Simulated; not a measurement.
# Random fluorite-type alloy of CaF2 and CdF2 (96 atoms): cost and accuracy of settings, part 2 of 3

Aim: see how far forces, energy, pressure and gap of random fluorite-type alloy of CaF2 and CdF2 (96 atoms) move when the settings change, and what each change costs. A setting counts as converged where the r.m.s. difference of forces stays under 1 % of the r.m.s. force.

Kohn-Sham DFT, PBE, PAW (set soft_2), plane waves.

The cell: 24 Cd, 64 F and 8 Ca. The host structure and its lattice constant were typed by rule, without a check against the phase diagram. The Brillouin zone is sampled at Γ only, in a cell whose shortest periodic width is 11 Å.

So far. Step 3 (Cutoff 600 eV): Forces differ from the reference by 0.60 meV/Å r.m.s., 0.070 % of their size, well within a tolerance of 1 %; the energy by -4.2 meV/atom. It took 52 s and 9 cycles; the reference's time can't be set against it, since the two runs asked for unlike analyses. Step 4 (R2SCAN+rVV10 (500 eV)): Forces differ from the reference by 44 meV/Å r.m.s., 5.2 % of their size; the pressure by -6.1 GPa and the gap by +0.54 eV.

## (5) Functional RPBE

This functional strengthens the gradient correction of exchange, which tends to weaken binding against PBE.

This step: Kohn-Sham DFT, RPBE, PAW (set soft_2), plane waves.

Input file input.yaml:

```yaml
crystal:
  lattice:
    - [10.8164, 0.0, 0.0]
    - [0.0, 10.8164, 0.0]
    - [0.0, 0.0, 10.8164]
  atoms:
    [... the 96 atom lines of step 2 ...]
kpoints:
  mp_grid: { grid: [1, 1, 1] }
hamiltonian:
  xc: rpbe
scf:
  occupations: { method: fermi_dirac, width: 0.05 }
output:
  forces: true
  stress: true
  populations: true
  dos:
    method: { smearing: { sigma: 0.1 } }
    de: 0.1
    projected: { site_lists: { Ca: [Ca], Cd: [Cd], F: [F] } }
  eigenvalues: true
```

Command:

```
dft run input.yaml --threads 4 --pin off --max-ram 8192MiB --backend cpu --events-out ev --progress --plain --runs-dir out
```

Numbers of over 12 decimals in the logs are rounded to 6 here.

Output:

```text
[...]
Crystal: 96 atoms, lattice volume = 1265.459 Å³
Basis set: ecut = 420 eV, 24837 PW (Γ), exchange–correlation on 150×150×150 points (8 copies of the dense FFT grid, shifted against one another)
Bands: 605, of which v1, the nominal top of the filled ones, is band 504 counted from 1 (503 counted from 0)
Symmetry: 1 space group operations
[...]
k-points: 1
[...]
SCF iter   1: F=—  HF=-264802.540588 eV  |F-HF|=—  |Δ(HF+E_count)|=         —  Δρ=7.20e-3  dr2=5.46e-1  ethr=1.77e-3  ⟨swp⟩=5.0  Hψ=2046  notcnv=0  defer=94
[...]
SCF iter   9: F=—  HF=-264802.413864 eV  |F-HF|=—  |Δ(HF+E_count)|=   9.51e-7  Δρ=3.79e-6  dr2=1.26e-7  ethr=1.12e-10  ⟨swp⟩=2.0  Hψ=909  notcnv=0  defer=96
SCF iter  10: F=-264802.413865 eV  HF=-264802.413865 eV  |F-HF|=2.92e-8  |Δ(HF+E_count)|=   2.32e-7  Δρ=1.09e-6  dr2=1.39e-8  ethr=9.92e-12  ⟨swp⟩=11.0  Hψ=2675  notcnv=0
SCF 1 converged in 10 iterations: F = -264802.413865 eV  dr2 = 1.39e-8
[...]
SCF converged after 10 iterations
Free energy (F): -264802.413865 eV
[...]
Internal energy: -264802.413865 eV  (E = F + TS)
E sigma→0 (E₀):  -264802.413865 eV
Fermi energy:    8.198983 eV
[...]
Σ components = -264802.413865   (vs F -264802.413865, Δ=0.00e0)
--- Forces (eV/Å), atoms counted from 1 ---
  atom   1  Cd    -0.08778336    -0.01655985     0.28578842
  atom   2  F      0.07488603     0.64588117     0.23782517
  atom   3  F      0.51165768     0.06256280     0.53743923
  atom   4  Cd     1.01222327     0.96502914     0.76357798
[...]
atom  96  F     -0.43188123     0.25005940    -0.07028311
  max |Σ_I F_I| component: 1.22e-4 eV/Å
--- Stress (GPa, compression-positive) ---
       12.574157       0.327111      -0.222155
        0.327111      12.512080      -0.699055
       -0.222155      -0.699055      12.223973
  P = ⅓ Tr σ = 12.4367 GPa (124.367 kbar)
--- Band table (eV) ---
[...]
--- Löwdin populations: 96 sites ---
  site symbol       q [e]
     0     Cd     18.4337
     1      F      7.7450
     2      F      7.7329
[...]
95      F      7.7259
  spilling = 0.004744 (of n_electrons = 1008.000000)
```

The job ended after 34 s (4 threads of Arm Neoverse V2, shared host; peak memory 2.1 GiB).

Forces differ from the reference by 33 meV/Å r.m.s., 3.8 % of their size; the pressure by +4.6 GPa and the gap by +0.18 eV.

## (6) Accuracy high

The program's preset is set to high. The cutoff stays at 420 eV, so this doesn't test the plane-wave basis.

This step: Kohn-Sham DFT, PBE, PAW (set soft_2), plane waves.

input.yaml: that of step 5 with these lines changed.

```diff
@@ -10,3 +10,3 @@
 hamiltonian:
-  xc: rpbe
+  xc: pbe
 scf:
@@ -18,3 +18,3 @@
   dos:
-    method: { smearing: { sigma: 0.1 } }
+    method: { smearing: { sigma: 0.08 } }
     de: 0.1
@@ -22 +22,2 @@
   eigenvalues: true
+accuracy: high
```

Output:

```text
[...]
Crystal: 96 atoms, lattice volume = 1265.459 Å³
Basis set: ecut = 420 eV, 24837 PW (Γ), exchange–correlation on 180×180×180 points (8 copies of the dense FFT grid, shifted against one another)
Bands: 605, of which v1, the nominal top of the filled ones, is band 504 counted from 1 (503 counted from 0)
Symmetry: 1 space group operations
[...]
k-points: 1
[...]
SCF iter   1: F=—  HF=-264441.154094 eV  |F-HF|=—  |Δ(HF+E_count)|=         —  Δρ=1.45e-3  dr2=2.45e-2  ethr=1.77e-3  ⟨swp⟩=5.0  Hψ=2046  notcnv=0  defer=94
[...]
SCF iter  10: F=—  HF=-264441.157008 eV  |F-HF|=—  |Δ(HF+E_count)|=   9.08e-9  Δρ=4.90e-7  dr2=2.88e-9  ethr=2.88e-12  ⟨swp⟩=2.0  Hψ=907  notcnv=0
SCF iter  11: F=-264441.157008 eV  HF=-264441.157008 eV  |F-HF|=2.91e-10  |Δ(HF+E_count)|=   3.96e-9  Δρ=1.87e-7  dr2=4.41e-10  ethr=1.00e-12  ⟨swp⟩=4.0  Hψ=1623  notcnv=0
SCF 1 converged in 11 iterations: F = -264441.157008 eV  dr2 = 4.41e-10
[...]
SCF converged after 11 iterations
Free energy (F): -264441.157008 eV
[...]
Internal energy: -264441.157008 eV  (E = F + TS)
E sigma→0 (E₀):  -264441.157008 eV
Fermi energy:    7.899507 eV
[...]
Σ components = -264441.157008   (vs F -264441.157008, Δ=0.00e0)
--- Forces (eV/Å), atoms counted from 1 ---
  atom   1  Cd    -0.06532544    -0.03516663     0.29602821
  atom   2  F      0.05320051     0.61420744     0.23387048
  atom   3  F      0.47894543     0.04950257     0.52849089
  atom   4  Cd     0.96897197     0.92181139     0.69225603
[...]
atom  96  F     -0.41036126     0.24147037    -0.03245704
  max |Σ_I F_I| component: 1.01e-5 eV/Å
--- Stress (GPa, compression-positive) ---
        7.949636       0.310035      -0.207993
        0.310035       7.885700      -0.672857
       -0.207993      -0.672857       7.602852
  P = ⅓ Tr σ = 7.8127 GPa (78.127 kbar)
--- Band table (eV) ---
[...]
--- Löwdin populations: 96 sites ---
  site symbol       q [e]
     0     Cd     18.4451
     1      F      7.7367
     2      F      7.7239
[...]
95      F      7.7173
  spilling = 0.004944 (of n_electrons = 1008.000000)
```

Run time: 37 s. Hardware: 4 threads; peak memory 2.3 GiB; 2.4 min of CPU time.

Forces differ from the reference by 0.008 meV/Å r.m.s., 0.001 % of their size, well within a tolerance of 1 %.

## (7) Spin polarised

Spin is switched on, but no starting moments are typed.

input.yaml, the sections that differ from step 6:

```yaml
output:
  forces: true
  stress: true
  populations: intrinsic
  dos:
    method: { smearing: { sigma: 0.15 } }
    de: 0.1
    projected: { site_lists: { Ca: [Ca], Cd: [Cd], F: [F] } }
  eigenvalues: true
magnetization:
  spin_polarized: true
# crystal, kpoints, hamiltonian, scf: as in step 6
# accuracy: removed
```

Output:

```text
[...]
Crystal: 96 atoms, lattice volume = 1265.459 Å³
Basis set: ecut = 420 eV, 24837 PW (Γ), exchange–correlation on 150×150×150 points (8 copies of the dense FFT grid, shifted against one another)
Bands: 605, of which v1, the nominal top of the filled ones, is band 504 counted from 1 (503 counted from 0)
Symmetry: 1 space group operations
[...]
k-points: 1
[...]
SCF iter   1: F=—  HF=-264602.623848 eV  |F-HF|=—  |Δ(HF+E_count)|=         —  Δρ=1.05e-1 (↑1.05e-1 ↓1.05e-1)  dr2=4.96e2  dr2_m=0.00e0  M=0.000 μB ∫|m|=0.000 μB  β_m=0.30  ethr=3.10e-3  ⟨swp⟩=6.0  Hψ=2261  notcnv=0  defer=86
[...]
spin=Collinear: Resta preconditioning applied to the charge; magnetization (m = ρ↑ − ρ↓) channel mixes plain (no charge-response kernel on spin).
SCF iter   2: F=—  HF=-264480.148462 eV  |F-HF|=—  |Δ(HF+E_count)|=    1.22e2  Δρ=4.28e-2 (↑4.28e-2 ↓4.28e-2)  dr2=1.06e2  dr2_m=0.00e0  M=0.000 μB ∫|m|=0.000 μB  β_m=0.40  ethr=3.10e-3  ⟨swp⟩=3.0  Hψ=1209  notcnv=0  defer=96
SCF iter   3: F=—  HF=-264445.602758 eV  |F-HF|=—  |Δ(HF+E_count)|=    3.45e1  Δρ=1.46e-2 (↑1.46e-2 ↓1.46e-2)  dr2=1.36e1  dr2_m=0.00e0  M=0.000 μB ∫|m|=0.000 μB  β_m=0.55  ethr=3.10e-3  ⟨swp⟩=3.0  Hψ=1713  notcnv=0  defer=96
[...]
SCF iter  14: F=—  HF=-264441.157007 eV  |F-HF|=—  |Δ(HF+E_count)|=   2.17e-6  Δρ=2.81e-6 (↑2.81e-6 ↓2.81e-6)  dr2=2.88e-7  dr2_m=0.00e0  M=0.000 μB ∫|m|=0.000 μB  β_m=0.78  ethr=1.15e-10  ⟨swp⟩=2.0  Hψ=909  notcnv=0  defer=17
SCF iter  15: F=-264441.157008 eV  HF=-264441.157008 eV  |F-HF|=1.98e-8  |Δ(HF+E_count)|=   4.79e-7  Δρ=1.18e-6 (↑1.18e-6 ↓1.18e-6)  dr2=5.64e-8  dr2_m=0.00e0  M=0.000 μB ∫|m|=0.000 μB  ethr=9.92e-12  ⟨swp⟩=8.0  Hψ=2177  notcnv=0
SCF 1 converged in 15 iterations: F = -264441.157008 eV  dr2 = 5.64e-8
[...]
SCF converged after 15 iterations
Magnetization: 0.0000 μB (504.0000 up, 504.0000 down)
Absolute magnetization: 0.0000 μB (∫|ρ↑−ρ↓|)
[...]
Per-site moments (μB) at R_I (Å): [(0.0, 0.909436), (0.0, 0.943830), (0.0, 0.976490), (0.0, 0.868717), (0.0, 0.904996), (0.0, 0.861111), (0.0, 0.861111), (0.0, 0.853039), [...]
Free energy (F): -264441.157008 eV
[...]
Internal energy: -264441.157008 eV  (E = F + TS)
E sigma→0 (E₀):  -264441.157008 eV
Fermi energy:    7.899493 eV
[...]
Σ components = -264441.157008   (vs F -264441.157008, Δ=0.00e0)
--- Forces (eV/Å), atoms counted from 1 ---
  atom   1  Cd    -0.06533005    -0.03516577     0.29603663
  atom   2  F      0.05319048     0.61421303     0.23387863
  atom   3  F      0.47893346     0.04950083     0.52848630
  atom   4  Cd     0.96897730     0.92181358     0.69225239
[...]
atom  96  F     -0.41037125     0.24147352    -0.03245594
  max |Σ_I F_I| component: 1.02e-4 eV/Å
--- Stress (GPa, compression-positive) ---
        7.949664       0.310034      -0.207994
        0.310034       7.885727      -0.672862
       -0.207994      -0.672862       7.602878
  P = ⅓ Tr σ = 7.8128 GPa (78.128 kbar)
--- Band table (eV) ---
[...]
--- intrinsic populations: 96 sites ---
  site symbol       q [e]    m [muB]
     0     Cd     18.4525     0.0000
     1      F      7.8184     0.0000
     2      F      7.7996     0.0000
[...]
95      F      7.7921     0.0000
  spilling = 0.000000 (of n_electrons = 1008.000000)
```

It took 56 s on 4 threads; peak memory 3.4 GiB; 3.6 min of CPU time.

The program notes that spin was on with no starting moments.

Forces differ from the reference by 0.011 meV/Å r.m.s., 0.0012 % of their size. It took 56 s and 15 cycles; the reference's time can't be set against it, since the two runs asked for unlike analyses. The run ended on the unpolarised solution; from a start without moments that doesn't show that none is preferred.

Read from the output:

| Quantity | Value |
| --- | --- |
| free energy | -264441.1570 eV |
| free energy per atom | -2754.5954 eV/atom |
| SCF cycles | 15 |
| pressure | 7.813 GPa |
| r.m.s. force component | 0.8569 eV/Å |
| longest force | 4.401 eV/Å |
| Fermi energy | 7.899 eV |
| gap (highest filled to lowest empty level) | 2.733 eV |

Length of the force by element:

```csv
element,coordination,atoms,mean length of the force (eV/Å),spread,least,most
Ca,all,8,1.95,1.05,0.895,4.40
Cd,all,24,1.39,0.561,0.305,2.47
F,all,64,1.16,0.707,0.213,4.03
```

Intrinsic-atomic-orbital charges by element:

```csv
element,coordination,atoms,mean charge (e),spread,least,most
Ca,all,8,1.73,0.002,1.73,1.74
Cd,all,24,1.55,0.006,1.53,1.56
F,all,64,-0.797,0.0192,-0.839,-0.766
```

Charge against the make-up of the first shell:

```csv
Cd neighbours of F,atoms,mean charge (e)
1,1,-0.828
2,13,-0.821
3,35,-0.798
4,15,-0.771
```

Density of states as counts of states in windows of 1 eV (from the Fermi level), total and the larger projections:

```csv
from (eV),to (eV),total up,total down,F p,Cd d,Cd s
-14,-9,0.0,0.0,0.0,0.0,0.0
-9,-8,1.4,1.4,0.7,2.2,0.0
-8,-7,52.7,52.7,21.0,83.5,0.5
-7,-6,62.4,62.4,14.8,108.6,0.7
-6,-5,24.9,24.9,31.4,12.9,4.5
-5,-4,45.5,45.5,77.9,8.5,2.1
-4,-3,58.2,58.2,103.4,9.8,0.5
-3,-2,56.2,56.2,100.2,10.9,0.1
-2,-1,10.7,10.7,18.8,2.5,0.0
-1,1,0.0,0.0,0.0,0.0,0.0
1,2,1.0,1.0,0.1,0.0,1.3
2,3,1.0,1.0,0.3,0.0,1.4
3,4,4.9,4.9,1.7,0.0,6.7
4,5,9.0,9.0,3.3,0.0,12.7
```

Between -26 and -14 eV lie 176 more states.

The stored curve holds about 800 of the 1008 electrons; the rest, give or take the few that broadening carries across the Fermi level, lie in deeper levels below its range.

The levels nearest the highest filled one (over half full), pooled over k-points and spins:

```csv
level less the highest filled one (eV),occupation
-0.349,1
-0.349,1
-0.232,1
-0.232,1
0,1
0,1
2.73,0
2.73,0
4.24,0
4.24,0
4.40,0
4.40,0
```

## (8) Cutoff 350 eV

A lower cutoff means fewer plane waves; the question is what that does to the forces. It goes from 420 to 350 eV.

input.yaml: that of step 7 with these lines changed.

```diff
@@ -16,3 +16,3 @@
   stress: true
-  populations: intrinsic
+  populations: true
   dos:
@@ -22,3 +22,3 @@
   eigenvalues: true
-magnetization:
-  spin_polarized: true
+basis:
+  ecutwfc: "350 eV"
```

Output:

```text
Warning: basis.ecutwfc = 350 eV is below the records' recommended 420 eV, and the density's cutoff is lower with it unless basis.ecutrho_ratio is high enough to keep the records' density cutoff: compare with a run at a higher cutoff
[...]
Crystal: 96 atoms, lattice volume = 1265.459 Å³
Basis set: ecut = 350 eV, 18853 PW (Γ), exchange–correlation on 144×144×144 points (8 copies of the dense FFT grid, shifted against one another)
Bands: 605, of which v1, the nominal top of the filled ones, is band 504 counted from 1 (503 counted from 0)
Symmetry: 1 space group operations
[...]
k-points: 1
[...]
SCF iter   1: F=—  HF=-264433.984002 eV  |F-HF|=—  |Δ(HF+E_count)|=         —  Δρ=7.40e-3  dr2=1.35e-1  ethr=1.77e-3  ⟨swp⟩=5.0  Hψ=2044  notcnv=0  defer=94
[...]
SCF iter   8: F=—  HF=-264434.033914 eV  |F-HF|=—  |Δ(HF+E_count)|=   2.20e-6  Δρ=7.57e-6  dr2=4.52e-7  ethr=1.92e-10  ⟨swp⟩=2.0  Hψ=907  notcnv=0  defer=96
SCF iter   9: F=-264434.033915 eV  HF=-264434.033915 eV  |F-HF|=3.59e-8  |Δ(HF+E_count)|=   5.06e-7  Δρ=2.18e-6  dr2=5.84e-8  ethr=9.92e-12  ⟨swp⟩=10.0  Hψ=2791  notcnv=0
SCF 1 converged in 9 iterations: F = -264434.033915 eV  dr2 = 5.84e-8
[...]
SCF converged after 9 iterations
Free energy (F): -264434.033915 eV
[...]
Internal energy: -264434.033915 eV  (E = F + TS)
E sigma→0 (E₀):  -264434.033915 eV
Fermi energy:    7.889548 eV
[...]
Σ components = -264434.033915   (vs F -264434.033915, Δ=0.00e0)
--- Forces (eV/Å), atoms counted from 1 ---
  atom   1  Cd    -0.06456942    -0.03106645     0.29636174
  atom   2  F      0.05498866     0.59636347     0.21446475
  atom   3  F      0.46709859     0.04694424     0.52345073
  atom   4  Cd     0.96702391     0.91881464     0.69433201
[...]
atom  96  F     -0.39677014     0.24059516    -0.03270586
  max |Σ_I F_I| component: 7.49e-5 eV/Å
--- Stress (GPa, compression-positive) ---
        7.906377       0.309601      -0.205001
        0.309601       7.843042      -0.676028
       -0.205001      -0.676028       7.577867
  P = ⅓ Tr σ = 7.7758 GPa (77.758 kbar)
--- Band table (eV) ---
[...]
--- Löwdin populations: 96 sites ---
  site symbol       q [e]
     0     Cd     18.4430
     1      F      7.7421
     2      F      7.7292
[...]
95      F      7.7228
  spilling = 0.004660 (of n_electrons = 1008.000000)
```

Elapsed: 27 s, on 4 threads; peak memory 1.8 GiB.

The program notes that the cutoff lies under the one recommended for these potentials.

Forces differ from the reference by 7.3 meV/Å r.m.s., 0.85 % of their size, within a tolerance of 1 %; the energy by +74 meV/atom and the pressure by -0.037 GPa.

## (9) The ladder side by side

Differences are against the plane-wave reference (Kohn-Sham DFT, PBE, PAW (set soft_2), plane waves), whose r.m.s. force component is 0.857 eV/Å. Energies are set beside the reference only for runs with its functional, potentials and electron count. The program adds a Pulay correction for the finite basis to its stress, so pressure follows the cutoff otherwise than in a code without one. Times are for 4 threads of Arm Neoverse V2, shared host. The reference's time includes ELF and grids, which some other runs skip.

```csv
run,"Δ force, r.m.s. (meV/Å)",share of r.m.s. force (%),Δ energy (meV/atom),Δ pressure (GPa),Δ gap (eV),cycles,time,host memory (GiB)
reference,-,-,-,-,-,9,36 s,2.1
cutoff 600 eV,0.602,0.0702,-4.23,-0.0056,7.0e-4,9,52 s,3.4
r2SCAN+rVV10 (500 eV),44.4,5.19,-,-6.11,0.544,9,2.2 min,5.0
functional RPBE,32.8,3.83,-,4.62,0.183,10,34 s,2.1
accuracy high,0.008,0.001,0,0,0,11,37 s,2.3
spin polarised §,0.011,0.0012,0,0,0,15,56 s,3.4
cutoff 350 eV,7.31,0.853,74.2,-0.037,0,9,27 s,1.8
```

§ No starting moments were typed, so this run doesn't test for magnetism.

(Continued in part 3 of 3.)

[Logs are printed without paths, hosts, clocks, repeated set-up lines and the standing remarks that a program may print on its own settings, such as how far it seeks lower states.]

[Hosts, paths, dates, database ids (printed as entryN), source tags and the programs' standing remarks are cut or masked in the printed files.]
